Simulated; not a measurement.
## What Si on a Ge site does to random diamond-structure alloy of Si and Ge

The script relaxes the atoms with and without Si on a Ge site and compares the neighbourhood of the site.

Program: an electronic-structure code. Level of theory: Kohn-Sham DFT, PBE, PAW, plane waves. Results are calculated unless marked as measured.

## (1) The structure

The cell holds 64 atoms: 33 Si and 31 Ge. Cell: a = 11.082 Å, b = 11.082 Å, c = 11.082 Å, α = 90.0°, β = 90.0°, γ = 90.0°. Diamond-structure Si, 2 x 2 x 2 conventional cells, 31 of 64 Si sites given to Ge at random (x = 0.484), lattice by Vegard's rule (a = 5.541 A); minimised with a classical potential.

## (2) The script

The structure comes from a classical simulation and is read from a file. Only Γ is sampled; the cell is 11.0 Å or more across in its periodic directions. A smearing of 0.05 eV is typed, for levels that come near the Fermi level; it changes nothing where a wide gap is open. Relaxations have a force tolerance of 0.05 eV/Å and at most 60 steps, at fixed cell. The atoms of both cells are relaxed, so that the comparison isn't against displaced atoms; any strain of the cell stays.

Contents of cell.xyz:

```xyz
64
Lattice="11.0820 0.0000 0.0000 0.0000 11.0820 0.0000 0.0000 0.0000 11.0820" Properties=species:S:1:pos:R:3 pbc="T T T"
Si   11.0804    0.0085    0.0126
Si    1.3816    1.3757    1.3799
Si    0.0110    2.7336    2.7406
Ge    1.3840    4.0970    4.1504
Si    2.7550    0.0309    2.7757
Si    4.1372    1.3595    4.1702
Si    2.7474    2.7714    0.0286
Si    4.1483    4.1254    1.3754
Ge    0.0305    0.0136    5.5347
Si    1.3973    1.4004    6.9197
Ge   11.0765    2.7610    8.3183
Si    1.4136    4.1345    9.6986
Ge    2.7553   11.0667    8.2999
Ge    4.1456    1.3776    9.7351
Si    2.7726    2.7197    5.5379
Ge    4.1224    4.1428    6.9219
Ge    0.0058    5.5171   11.0624
Ge    1.3974    6.9500    1.3606
Ge   11.0792    8.3611    2.7606
Si    1.4239    9.7150    4.1501
Ge    2.7857    5.5226    2.7575
Ge    4.1591    6.9494    4.1693
Si    2.7544    8.3502   11.0613
Ge    4.1386    9.7280    1.3690
Ge   11.0629    5.5126    5.5546
Ge    1.4155    6.9335    6.9302
Ge    0.0126    8.3352    8.3423
Si    1.3736    9.7215    9.7371
Si    2.7555    5.5187    8.3314
Ge    4.1302    6.9378    9.6979
Si    2.7770    8.3528    5.5370
Si    4.1628    9.7076    6.8896
Si    5.5596   11.0660   11.0675
Ge    6.9435    1.3594    1.3715
Ge    5.5301    2.7633    2.7910
Si    6.9527    4.1522    4.1525
Si    8.3122   11.0531    2.7663
Ge    9.6818    1.3952    4.1318
Si    8.3392    2.7329   11.0653
Ge    9.6826    4.1229    1.3944
Si    5.5238   11.0707    5.5137
Ge    6.9429    1.3597    6.9014
Ge    5.5431    2.7592    8.3144
Ge    6.9686    4.1524    9.7000
Si    8.3116    0.0099    8.3582
Si    9.7018    1.3578    9.7175
Si    8.3133    2.7949    5.5317
Si    9.6590    4.1430    6.9374
Ge    5.5506    5.5438    0.0347
Si    6.9636    6.9368    1.3921
Ge    5.5740    8.3327    2.7615
Si    6.9210    9.7402    4.1518
Si    8.2801    5.5256    2.7578
Ge    9.6692    6.9178    4.1339
Si    8.2929    8.3404    0.0217
Si    9.6787    9.7286    1.3616
Ge    5.5731    5.5361    5.5484
Si    6.9384    6.9163    6.9472
Ge    5.5595    8.3402    8.2980
Si    6.9450    9.7149    9.7159
Si    8.3107    5.5420    8.2810
Ge    9.6539    6.9318    9.7006
Ge    8.2712    8.3266    5.5441
Ge    9.6833    9.7262    6.9484
```

Contents of substitute.py:

```python
import time
from pathlib import Path
import numpy as np
from ase.geometry import find_mic
from ase.io import read
import dft as az

atoms = read("cell.xyz")
print(atoms.get_chemical_formula(), "-", len(atoms), "atoms; cell", atoms.cell.cellpar().round(3))

def setup(atoms):
    return (
        az.Crystal.from_ase(atoms)
        .calculation()
        .functional("pbe")
        .basis(500)
        .kpoints(1, 1, 1)
        .occupations("gaussian", width=0.05)
    )

def relaxed(atoms):
    steps = []
    calc = setup(atoms).relax(force_tolerance=0.05, max_steps=60).forces()
    keep = lambda event: steps.append(event["data"]) if event["event"] == "relax_step" and event["data"].get("accepted", True) else None
    try:
        az.Session.from_yaml(calc.to_yaml()).plan(threads=4).execute(on_event=keep)
    except az.NonConvergedError as error:
        print("relaxation stopped at the step limit:", str(error).split(". ")[0])
    final = atoms.copy()
    if steps[-1].get("cell"):
        final.set_cell(steps[-1]["cell"]["cell_ang"])
    final.positions = steps[-1]["positions_ang"]
    print(f"{len(steps)} steps, energy change {steps[-1]['lagrangian_ev'] - steps[0]['lagrangian_ev']:+.3f} eV, largest force component {steps[-1]['allowed_force_max_ev_ang']:.3f} eV/A", flush=True)
    return final

def gap_of(report):
    e = np.concatenate(report["eigenvalues_ev"]); f = np.concatenate(report["occupations"])
    f = f / f.max()  # a half-filled level counts on both sides, so the gap is then zero
    return e[f > 0.3].max(), e[f < 0.7].min()

site = 58
where = atoms.positions[site].copy()
changed = atoms.copy()
changed[site].symbol = "Si"
valence = {'Si': 4, 'Ge': 14}
results = {}
for name, cell in (("as built", atoms), ("Si on site 58", changed)):
    start = time.time()
    final = relaxed(cell)
    final.set_constraint()
    out = setup(final).forces().band_table().populations(orbitals="intrinsic").run(threads=4)
    r = out.report
    rows = np.genfromtxt(Path(out.write_results(name.replace(" ", "_"))) / "populations.tsv", dtype=str, comments="#")
    q = np.array([valence[x] for x in final.symbols]) - np.bincount(rows[:, 0].astype(int), weights=rows[:, 4:].astype(float).sum(1))
    homo, lumo = gap_of(r)
    results[name] = r["free_energy_ev"]
    print(f"\n{name}: F = {r['free_energy_ev']:.4f} eV, gap {max(lumo - homo, 0):.3f} eV, moment {r['magnetization_mub']:.2f} muB, largest force {np.linalg.norm(r['forces_ev_ang'], axis=1).max():.3f} eV/A, {time.time() - start:.0f} s")
    centre = final.positions[site] if len(final) == len(atoms) else where
    where = centre
    d = np.linalg.norm(find_mic(final.positions - centre, final.cell)[0], axis=1)
    moved = np.linalg.norm(find_mic(final.positions - cell.positions, final.cell)[0], axis=1)
    print("  nearest the site: atom, distance (A), charge (e), move in the relaxation (A)")
    for a in np.argsort(d)[:9]:
        print(f"  {final.symbols[a]:2s}{a:4d} {d[a]:7.3f} {q[a]:+7.3f} {moved[a]:7.3f}")
    levels = np.sort(np.concatenate(r["eigenvalues_ev"])) - r["fermi_energy_ev"]
    middle = np.searchsorted(levels, 0)
    print("  levels about E_F (eV):", levels[max(middle - 6, 0) : middle + 6].round(2).tolist())
first, second = results.values()
print(f"\nF(changed) - F(as built) = {second - first:.3f} eV (no chemical potentials taken off)")
```

Run with:

```
python substitute.py
```

Output:

```text
Ge31Si33 - 64 atoms; cell [11.082 11.082 11.082 90.    90.    90.   ]
2 steps, energy change -0.024 eV, largest force component 0.033 eV/A

as built: F = -154117.1417 eV, gap 0.398 eV, moment 0.00 muB, largest force 0.036 eV/A, 47 s
  nearest the site: atom, distance (A), charge (e), move in the relaxation (A)
  Ge  58   0.000  -0.074   0.008
  Si  57   2.397  +0.065   0.006
  Si  31   2.411  +0.050   0.010
  Si  59   2.414  +0.026   0.005
  Ge  29   2.458  -0.048   0.013
  Ge  62   3.846  -0.034   0.014
  Si  32   3.885  +0.062   0.005
  Si  44   3.887  +0.049   0.010
  Si  40   3.900  +0.015   0.009
  levels about E_F (eV): [-1.43, -1.39, -1.33, -0.23, -0.22, -0.2, 0.2, 0.34, 0.36, 0.45, 0.48, 0.58]
3 steps, energy change -0.052 eV, largest force component 0.005 eV/A

Si on site 58: F = -150458.0522 eV, gap 0.460 eV, moment 0.00 muB, largest force 0.006 eV/A, 53 s
  nearest the site: atom, distance (A), charge (e), move in the relaxation (A)
  Si  58   0.000  +0.010   0.007
  Si  57   2.358  +0.042   0.035
  Si  31   2.374  +0.027   0.038
  Si  59   2.377  +0.004   0.038
  Ge  29   2.415  -0.069   0.035
  Ge  62   3.838  -0.035   0.023
  Si  32   3.876  +0.061   0.015
  Si  44   3.882  +0.048   0.013
  Si  40   3.894  +0.015   0.009
  levels about E_F (eV): [-1.47, -1.43, -1.37, -0.26, -0.25, -0.23, 0.23, 0.31, 0.34, 0.41, 0.45, 0.54]

F(changed) - F(as built) = 3659.089 eV (no chemical potentials taken off)
```

Run time: 1.7 min. Hardware: 4 threads of Arm Neoverse V1, shared host; peak memory 2.1 GiB; 6.4 min of CPU time.

## (3) Results

* distance to the 3 nearest Si: 2.407 → 2.370 Å on average
* distance to the 1 nearest Ge: 2.458 → 2.415 Å on average
* energy difference, no chemical potentials: 3659.1 eV
* charge on the site (intrinsic atomic orbitals): -0.07 e (Ge) → +0.01 e (Si)
* gap on the mesh: 0.398 → 0.460 eV

What this shows: With Si in place of Ge the distance from the site to its first shell goes from 2.407 to 2.370 Å for the 3 Si and from 2.458 to 2.415 Å for the 1 Ge. The charges come from a minimal basis that differs from element to element, so they are compared loosely. The distance between filled and empty levels goes from 0.398 to 0.460 eV. The levels of the two cells aren't aligned or projected, so a change can't be laid to the new atom's own level or to a shifted band edge. Only the neutral cell was run, with its images one cell apart, and the energy difference becomes a formation energy only with chemical potentials. Unless the band edges fold onto the sampled k-points, the gap at this level is narrower than the printed one, by up to an eV in wide bands, and a small gap may close. Local and semilocal functionals put gaps too low. The k-sampling is coarse for a crystal this narrow and wasn't tested: gaps can be off by tenths of an eV or more and small forces by their own size; differences on the same mesh are the more reliable part, a hybrid's apart. Spin–orbit coupling is left out, and it can shift gaps where Ge states form a band edge.

[Logs are printed without paths, hosts, clocks, repeated set-up lines and the standing remarks that a program may print on its own settings, such as how far it seeks lower states.]

[Hosts, paths, dates, database ids (printed as entryN), source tags and the programs' standing remarks are cut or masked in the printed files.]

[Scripts of this kind were picked in part by their result: those with far moves, changed bonds, near-zero gaps or large misses at database cells are mostly left out.]
